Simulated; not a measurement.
# NaVSe3 (model cell, started as cubic perovskite with V in the octahedra): phonon inputs changed, part 2 of 2

Aim: a phonon run on NaVSe3 (model cell, started as cubic perovskite with V in the octahedra) at the usual settings, then tests of other inputs against it.

DFT PBE, scalar-relativistic, plane waves, PAW; PAW set soft_1.

So far, highest frequency on the path or at a solved wavevector (cm⁻¹): step 3 (the dispersion) 252.

The structure was built from a prototype and need not be the compound's stable phase.

## Step 4: Test: SCF threshold 0.001 eV

The change under test: SCF threshold 0.001 eV. Left out, the threshold of a response run is 1e-10 eV or tighter, since second derivatives need a tighter ground state than energies do; the typed value is looser. Against the base run the input also has a cap on SCF iterations.

input.yaml

```yaml
crystal:
  lattice:
    - [4.8932201373, 0.0, 0.0]
    - [0.0, 4.8932201373, 0.0]
    - [0.0, 0.0, 4.8932201373]
  atoms:
    - { symbol: Na, position: [0.0, 0.0, 0.0] }
    - { symbol: V, position: [0.5, 0.5, 0.5] }
    - { symbol: Se, position: [0.5, 0.5, 0.0] }
    - { symbol: Se, position: [0.5, 0.0, 0.5] }
    - { symbol: Se, position: [0.0, 0.5, 0.5] }
kpoints:
  mp_grid: { grid: [8, 8, 8] }
hamiltonian:
  xc: pbe
  pseudopotentials: { kind: paw, paw: { folder: soft_1 } }
scf:
  occupations: { method: methfessel_paxton, width: 0.2 }
  max_iter: 80
  convergence: { dr2_threshold: 0.001 }
output:
  eigenvalues: true
phonons:
  method: dfpt
  qmesh: [2, 2, 2]
  temperatures: { t_max: 1000, t_step: 50 }
  qpath:
    path:
      - [[0.0, 0.0, 0.0], [0.0, 0.5, 0.0], [0.5, 0.5, 0.0], [0.0, 0.0, 0.0], [0.5, 0.5, 0.5], [0.0, 0.5, 0.0]]
      - [[0.5, 0.5, 0.5], [0.5, 0.5, 0.0]]
    npoints: 10
```

Command:

```sh
> dft run input.yaml --threads 4 --pin off --max-ram 16384MiB --backend cpu --events-out ev --progress --plain --runs-dir out
```

Numbers of over 12 decimals in the logs are rounded to 6 here.

Output:

```text
Engine: dft, aarch64-unknown-linux-gnu
Pseudopotentials: kind: paw
Pseudopotential: Na, paw, valence charge 9, recommended cutoff 420 eV (normal), soft_1/Na.paw
Pseudopotential: V, paw, valence charge 13, recommended cutoff 420 eV (normal), soft_1/V.paw
Pseudopotential: Se, paw, valence charge 16, recommended cutoff 420 eV (normal), soft_1/Se.paw
Functional definition: PBE
  parameter kappa = 0.804
  parameter beta = 0.066725
  exchange = pbe_x(kappa = kappa, mu = beta*pi^2/3)
  correlation = pbe_c(beta = beta)
Crystal: 5 atoms, lattice volume = 117.161 Å³
Basis set: ecut = 420 eV, 2301 PW (Γ), exchange–correlation on 72×72×72 points (8 copies of the dense FFT grid, shifted against one another)
Bands: 42, of which v1, the nominal top of the filled ones, is band 35 counted from 1 (34 counted from 0)
Symmetry: 48 space group operations
k-points: 35 of 512
Non-local potential: Na, projectors of the file, l = 0: 3, l = 1: 2, l = 2: 1
Non-local potential: V, projectors of the file, l = 0: 3, l = 1: 2, l = 2: 3, l = 3: 1
Non-local potential: Se, projectors of the file, l = 0: 2, l = 1: 2, l = 2: 3, l = 3: 1
PAW form: soft (Blöchl's): semilocal exchange-correlation on the pseudo side does not see the compensation charge
PAW one-centre angular grid: Na, 110 points (default); XC on 64 Gauss nodes
PAW one-centre angular grid: V, 590 points (default); XC on 64 Gauss nodes
PAW one-centre angular grid: Se, 590 points (default); XC on 64 Gauss nodes
Initial density: superposition of atomic densities (chi_scale 0.1, normalization cell, long waves kept (reshape's long-wave potential 0.00 eV rms))
Initial wavefunctions: pseudopotential atomic-orbital guess
Functional: x = pbe(κ = 0.804, μ = 0.219515), c = pbe(β = 0.066725)
SCF iter   1: F=—  HF=-20814.864335 eV  |F-HF|=—  |Δ(HF+E_count)|=         —  Δρ=2.52e-1  dr2=1.22e2  ethr=3.10e-3  ⟨swp⟩=5.6  Hψ=5065  notcnv=0
preconditioner: auto → LDOS  [metal: Δε(μ)=0.051 eV  Ē_g=7.100 eV  σ=0.200 eV  W_gap=0.21  n_scr=26 (ndim 8)  ℏωp=16.8 eV  f_vac=0.015  D(μ)=7.84/eV (n_scr^D=80)  β→1.0]
SCF iter   2: F=—  HF=-20809.353087 eV  |F-HF|=—  |Δ(HF+E_count)|=    5.51e0  S|Δr|=    0.00e0  Δρ=7.89e-2  dr2=1.17e1  ethr=3.10e-3  ⟨swp⟩=3.8  Hψ=3394  notcnv=0  defer=11
SCF iter   3: F=—  HF=-20808.874646 eV  |F-HF|=—  |Δ(HF+E_count)|=   4.78e-1  S|Δr|=    0.00e0  Δρ=3.47e-2  dr2=5.71e-1  ethr=3.10e-3  ⟨swp⟩=3.1  Hψ=3160  notcnv=0  defer=9
SCF iter   4: F=—  HF=-20808.465445 eV  |F-HF|=—  |Δ(HF+E_count)|=   4.09e-1  S|Δr|=    0.00e0  Δρ=4.24e-3  dr2=2.44e-2  ethr=8.16e-4  ⟨swp⟩=2.6  Hψ=3104  notcnv=0
SCF iter   5: F=—  HF=-20808.468218 eV  |F-HF|=—  |Δ(HF+E_count)|=   2.77e-3  S|Δr|=    0.00e0  Δρ=1.55e-3  dr2=2.75e-3  ethr=3.49e-5  ⟨swp⟩=2.0  Hψ=1980  notcnv=0
SCF iter   6: F=—  HF=-20808.468290 eV  |F-HF|=—  |Δ(HF+E_count)|=   7.12e-5  S|Δr|=    0.00e0  Δρ=3.59e-4  dr2=1.67e-4  ethr=1.43e-6  ⟨swp⟩=11.2  Hψ=14424  notcnv=0
SCF iter   7: F=—  HF=-20808.468328 eV  |F-HF|=—  |Δ(HF+E_count)|=   3.84e-5  S|Δr|=    0.00e0  Δρ=1.47e-4  dr2=3.03e-5  ethr=2.38e-7  ⟨swp⟩=8.2  Hψ=11584  notcnv=0
SCF iter   8: F=-20808.468330 eV  HF=-20808.468329 eV  |F-HF|=2.12e-7  |Δ(HF+E_count)|=   1.48e-6  S|Δr|=    0.00e0  Δρ=1.77e-5  dr2=2.31e-7  ethr=4.33e-8  ⟨swp⟩=10.7  Hψ=12100  notcnv=0
SCF 1 converged in 8 iterations: F = -20808.468330 eV  dr2 = 2.31e-7
[...]
SCF 2 converged in 2 iterations: F = -20808.468330 eV  dr2 = 7.48e-8
[...]
phonons: the bands overlap, so this run is a metal and interpolates without the dipole-dipole term. If the crystal is really an insulator or semiconductor, its LO-TO splitting is missing
NSCF: frozen V_eff on 35 k-points
WARN: eigensolver did not converge (k=5): 1 band(s) unlocked after 20 sweeps at ethr=1.09e-12 eV (storage-precision floor; scheduled 1.00e-12 eV) (lowest unlocked band 41, counted from 0; max residual 3.05e-5 eV among the unlocked bands, 3.05e-5 eV over every band; other slots of this pass that fall short are told together in one closing line; warning suppressed until the next SCF loop or pass starts)
WARN: eigensolver did not converge in 5 slots of this pass, the one above among them; of largest residual over every band (k=9): 1 band(s) unlocked (lowest unlocked band 41, counted from 0; max residual 3.07e-3 eV among the unlocked bands, 3.07e-3 eV over every band); of lowest unlocked band (k=5): band 41
NSCF: frozen V_eff on 125 k-points
DFPT response loops at q = (0, 0, 0) (fractional): preconditioner auto → Kerker (q_TF=auto, 2.504 Å⁻¹) (partly filled bands, converged f_vac=0.118); β = 1.00, the filter's whole step (`scf.mixing.beta` (0.50) is not read by the response loops under this deck's `scf.mixing.preconditioner`; to damp them name `kerker` or `kerker_dos`, under which they read `scf.mixing.beta`, and type it under 1.00, their step now; both keys bind the ground state too); Broyden in place of MSR1
NSCF: frozen V_eff on 250 k-points
DFPT response loops at q = (0, 0, -0.5) (fractional): mixed as the last ones told, above
NSCF: frozen V_eff on 250 k-points
DFPT response loops at q = (0, -0.5, -0.5) (fractional): mixed as the last ones told, above
```

Elapsed: 7.2 min, on 4 threads of Arm Neoverse V1, shared host; peak memory 1.8 GiB.

The run was cut off at the time limit after its SCF cycle had converged; no result of it is taken.

The program's message: “Warning:”

The fault put into the input: an SCF threshold too loose for phonons.

## Step 5: Test: response accuracy low

The change under test: response accuracy low. The key sets when the response loops end.

Changes to input.yaml since step 4:

```diff
@@ -18,4 +18,2 @@
   occupations: { method: methfessel_paxton, width: 0.2 }
-  max_iter: 80
-  convergence: { dr2_threshold: 0.001 }
 output:
@@ -31 +29,2 @@
     npoints: 10
+  response_accuracy: low
```

Output:

```text
Engine: dft, aarch64-unknown-linux-gnu
Pseudopotentials: kind: paw
Pseudopotential: Na, paw, valence charge 9, recommended cutoff 420 eV (normal), soft_1/Na.paw
Pseudopotential: V, paw, valence charge 13, recommended cutoff 420 eV (normal), soft_1/V.paw
Pseudopotential: Se, paw, valence charge 16, recommended cutoff 420 eV (normal), soft_1/Se.paw
Functional definition: PBE
  parameter kappa = 0.804
  parameter beta = 0.066725
  exchange = pbe_x(kappa = kappa, mu = beta*pi^2/3)
  correlation = pbe_c(beta = beta)
Crystal: 5 atoms, lattice volume = 117.161 Å³
Basis set: ecut = 420 eV, 2301 PW (Γ), exchange–correlation on 72×72×72 points (8 copies of the dense FFT grid, shifted against one another)
Bands: 42, of which v1, the nominal top of the filled ones, is band 35 counted from 1 (34 counted from 0)
Symmetry: 48 space group operations
k-points: 35 of 512
Non-local potential: Na, projectors of the file, l = 0: 3, l = 1: 2, l = 2: 1
Non-local potential: V, projectors of the file, l = 0: 3, l = 1: 2, l = 2: 3, l = 3: 1
Non-local potential: Se, projectors of the file, l = 0: 2, l = 1: 2, l = 2: 3, l = 3: 1
PAW form: soft (Blöchl's): semilocal exchange-correlation on the pseudo side does not see the compensation charge
PAW one-centre angular grid: Na, 110 points (default); XC on 64 Gauss nodes
PAW one-centre angular grid: V, 590 points (default); XC on 64 Gauss nodes
PAW one-centre angular grid: Se, 590 points (default); XC on 64 Gauss nodes
Initial density: superposition of atomic densities (chi_scale 0.1, normalization cell, long waves kept (reshape's long-wave potential 0.00 eV rms))
Initial wavefunctions: pseudopotential atomic-orbital guess
Functional: x = pbe(κ = 0.804, μ = 0.219515), c = pbe(β = 0.066725)
SCF iter   1: F=—  HF=-20814.864335 eV  |F-HF|=—  |Δ(HF+E_count)|=         —  Δρ=2.52e-1  dr2=1.22e2  ethr=3.10e-3  ⟨swp⟩=5.6  Hψ=5065  notcnv=0
preconditioner: auto → LDOS  [metal: Δε(μ)=0.051 eV  Ē_g=7.100 eV  σ=0.200 eV  W_gap=0.21  n_scr=26 (ndim 8)  ℏωp=16.8 eV  f_vac=0.015  D(μ)=7.84/eV (n_scr^D=80)  β→1.0]
SCF iter   2: F=—  HF=-20809.353087 eV  |F-HF|=—  |Δ(HF+E_count)|=    5.51e0  S|Δr|=    0.00e0  Δρ=7.89e-2  dr2=1.17e1  ethr=3.10e-3  ⟨swp⟩=3.8  Hψ=3394  notcnv=0  defer=11
SCF iter   3: F=—  HF=-20808.874646 eV  |F-HF|=—  |Δ(HF+E_count)|=   4.78e-1  S|Δr|=    0.00e0  Δρ=3.47e-2  dr2=5.71e-1  ethr=3.10e-3  ⟨swp⟩=3.1  Hψ=3160  notcnv=0  defer=9
SCF iter   4: F=—  HF=-20808.465443 eV  |F-HF|=—  |Δ(HF+E_count)|=   4.09e-1  S|Δr|=    0.00e0  Δρ=4.24e-3  dr2=2.44e-2  ethr=8.16e-4  ⟨swp⟩=2.6  Hψ=3104  notcnv=0
SCF iter   5: F=—  HF=-20808.468216 eV  |F-HF|=—  |Δ(HF+E_count)|=   2.77e-3  S|Δr|=    0.00e0  Δρ=1.55e-3  dr2=2.75e-3  ethr=3.49e-5  ⟨swp⟩=2.0  Hψ=1980  notcnv=0
SCF iter   6: F=—  HF=-20808.468287 eV  |F-HF|=—  |Δ(HF+E_count)|=   7.06e-5  S|Δr|=    0.00e0  Δρ=3.56e-4  dr2=1.65e-4  ethr=3.93e-6  ⟨swp⟩=2.1  Hψ=2250  notcnv=0
SCF iter   7: F=—  HF=-20808.468323 eV  |F-HF|=—  |Δ(HF+E_count)|=   3.59e-5  S|Δr|=    0.00e0  Δρ=1.53e-4  dr2=3.24e-5  ethr=2.36e-7  ⟨swp⟩=2.3  Hψ=2643  notcnv=0
SCF iter   8: F=—  HF=-20808.468328 eV  |F-HF|=—  |Δ(HF+E_count)|=   5.32e-6  S|Δr|=    0.00e0  Δρ=2.14e-5  dr2=3.10e-7  ethr=4.63e-8  ⟨swp⟩=1.6  Hψ=1710  notcnv=0
SCF iter   9: F=—  HF=-20808.468330 eV  |F-HF|=—  |Δ(HF+E_count)|=   1.59e-6  S|Δr|=    0.00e0  Δρ=5.56e-6  dr2=3.13e-8  ethr=4.43e-10  ⟨swp⟩=2.0  Hψ=2743  notcnv=0
SCF iter  10: F=—  HF=-20808.468330 eV  |F-HF|=—  |Δ(HF+E_count)|=   2.06e-8  S|Δr|=    0.00e0  Δρ=1.29e-6  dr2=2.62e-9  ethr=4.47e-11  ⟨swp⟩=2.0  Hψ=1759  notcnv=0
SCF iter  11: F=-20808.468330 eV  HF=-20808.468330 eV  |F-HF|=0.00e0  |Δ(HF+E_count)|=  4.69e-10  S|Δr|=    0.00e0  Δρ=6.58e-8  dr2=8.92e-12  ethr=1.00e-12  ⟨swp⟩=4.9  Hψ=6788  notcnv=0
the search or the solves at the SCF's close seem to have found levels that the self-consistency loop had missed (the run counts 1). By its estimate they hold under 1e-12 electrons; where the run keeps them, the occupations were computed again with them
SCF 1 converged in 11 iterations: F = -20808.468330 eV  dr2 = 8.92e-12
[...]
eigensolver tolerance schedule: the retry pair's looser diagonalisation over-reported the residual by 740783.21 of it (diagonalisation noise at an unbounded share of the residual, at the tolerance the schedule requests for it); recorded, not acted on — ethr = c·dr2/N_el stays at c = 1.0e-1
[...]
SCF 2 converged in 6 iterations: F = -20808.468330 eV  dr2 = 2.90e-13
phonons: the bands overlap, so this run is a metal and interpolates without the dipole-dipole term. If the crystal is really an insulator or semiconductor, its LO-TO splitting is missing
NSCF: frozen V_eff on 35 k-points
WARN: eigensolver did not converge (k=5): 1 band(s) unlocked after 20 sweeps at ethr=1.09e-12 eV (storage-precision floor; scheduled 1.00e-12 eV) (lowest unlocked band 41, counted from 0; max residual 3.06e-5 eV among the unlocked bands, 3.06e-5 eV over every band; other slots of this pass that fall short are told together in one closing line; warning suppressed until the next SCF loop or pass starts)
WARN: eigensolver did not converge in 5 slots of this pass, the one above among them; of largest residual over every band (k=9): 1 band(s) unlocked (lowest unlocked band 41, counted from 0; max residual 3.07e-3 eV among the unlocked bands, 3.07e-3 eV over every band); of lowest unlocked band (k=5): band 41
NSCF: frozen V_eff on 125 k-points
DFPT response loops at q = (0, 0, 0) (fractional): preconditioner auto → Kerker (q_TF=auto, 2.504 Å⁻¹) (partly filled bands, converged f_vac=0.118); β = 1.00, the filter's whole step (`scf.mixing.beta` (0.50) is not read by the response loops under this deck's `scf.mixing.preconditioner`; to damp them name `kerker` or `kerker_dos`, under which they read `scf.mixing.beta`, and type it under 1.00, their step now; both keys bind the ground state too); Broyden in place of MSR1
NSCF: frozen V_eff on 250 k-points
DFPT response loops at q = (0, 0, -0.5) (fractional): mixed as the last ones told, above
NSCF: frozen V_eff on 250 k-points
DFPT response loops at q = (0, -0.5, -0.5) (fractional): mixed as the last ones told, above
NSCF: frozen V_eff on 250 k-points
DFPT response loops at q = (-0.5, -0.5, -0.5) (fractional): mixed as the last ones told, above
```

Run time: 7.2 min. Hardware: 4 threads; peak memory 1.8 GiB.

The run was cut off at the time limit after its SCF cycle had converged; no result of it is taken.

The program's message: “Warning:”

## Step 6: Results

```json
{
  "highest optical mode at the zone centre (no LO-TO term), base": "200 cm⁻¹",
  "lowest optical zone-centre mode, base": "-133 cm⁻¹"
}
```

What this shows: With SCF threshold 0.001 eV the run was stopped at its time limit after 429 s, which says nothing on the setting. With response accuracy low the run was stopped at its time limit after 429 s, which says nothing on the setting. The base run itself has imaginary modes: it ran to its end, but the structure is not a minimum. With no gap, or one that is small against the smearing, the frequencies hang on the k mesh and the smearing, most of all near Kohn anomalies. The phonon runs are without spin polarisation, although V often carries a moment. A phonon run warned that its eigensolver left some bands unconverged in a pass. The starting cell was built on a prototype and not taken from a measurement, so the phase need not exist. These are harmonic frequencies at zero temperature: anharmonic shifts, linewidths and thermal expansion are left out.

[Logs are printed without paths, hosts, clocks, repeated set-up lines and the standing remarks that a program may print on its own settings, such as how far it seeks lower states.]

[Hosts, paths, dates, database ids (printed as entryN), source tags and the programs' standing remarks are cut or masked in the printed files.]
